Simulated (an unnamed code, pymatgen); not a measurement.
# An unknown phase: cell and symmetry from its lines

The list is the powder pattern of one crystalline phase, taken with neutrons of λ = 2.41 Å. Its formula is LaTi2Ga2.

Simulated with pymatgen: kinematic powder neutron diffraction, constant wavelength, bound coherent scattering lengths of natural elements, Lorentz factor 1/(sin² θ cos θ), nuclear scattering alone; no thermal factor. In this Laue class inequivalent planes fall at the same angle; a line is named by one strong member, which may differ between radiations. Listed are lines of intensity 0.5 or more between 10° and 90°.

```
2θ (°)   d (Å)      I
25.747  5.4084   42.0
33.487  4.1827    5.1
42.716  3.3087  100.0
59.866  2.4149   24.6
64.095  2.2709   29.3
66.250  2.2051   48.8
70.365  2.0914    1.5
76.305  1.9506   41.2
83.889  1.8028    2.5
```

Find the lattice, the cell and the symmetry.

A cell with hexagonal axes accounts for every line: 1/d² = 4(h² + hk + k²)/(3a²) + l²/c². Least squares over the listed lines gives 4/(3a²) = 0.057159 and 1/c² = 0.034188 Å⁻².

```
2θ (°)  1/d² obs  hkl  1/d² calc
25.747   0.03419  001    0.03419
33.487   0.05716  100    0.05716
42.716   0.09135  101    0.09135
59.866   0.17148  110    0.17148
64.095   0.19391  102    0.19391
66.250   0.20566  111    0.20566
70.365   0.22864  200    0.22863
76.305   0.26282  021    0.26282
83.889   0.30769  003    0.30769
```

Cell: a = 4.8298 Å, c = 5.4084 Å; volume 109.3 Å³.

In the true structure no condition holds for general hkl: the lattice is primitive. The space group sets no further condition on zones or rows. Absences alone leave P3, P-3, P312, P321, P3m1, P31m, P-31m, P-3m1, P6, P-6, P6/m, P622, P6mm, P-6m2, P-62m and P6/mmm; intensities must choose among them.

In the model, 1 formula unit of LaTi2Ga2 fills the cell, 21.9 Å³ a site, density 5.69 g/cm³.

Structure used (LaTi2Ga2, P-3m1 (no. 164)):

| site | atom | x | y | z |
| --- | --- | --- | --- | --- |
| 1a | La | 0 | 0 | 0 |
| 2d | Ga | 2/3 | 1/3 | 0.1955 |
| 2d | Ti | 2/3 | 1/3 | 0.6525 |

The structure is made up (other elements in a known structure type) and was relaxed with DFT (r2SCAN) in that symmetry; it need not be stable.

What the underlying runs cost (LaTi2Ga2), all on 4 threads of Arm Neoverse V2, shared host:

| program | run | level | atoms | k-mesh | cutoff | wall time |
| --- | --- | --- | --- | --- | --- | --- |
| pymatgen | neutron powder pattern | – | – | – | – | 1.3 s |
| unnamed code | cell relaxation | r2SCAN | 5 | 7×7×4 | 500 eV | 71 s |

[Logs are printed without paths, hosts, clocks, repeated set-up lines and the standing remarks that a program may print on its own settings, such as how far it seeks lower states.]

[A formula made up here can match a known compound.]
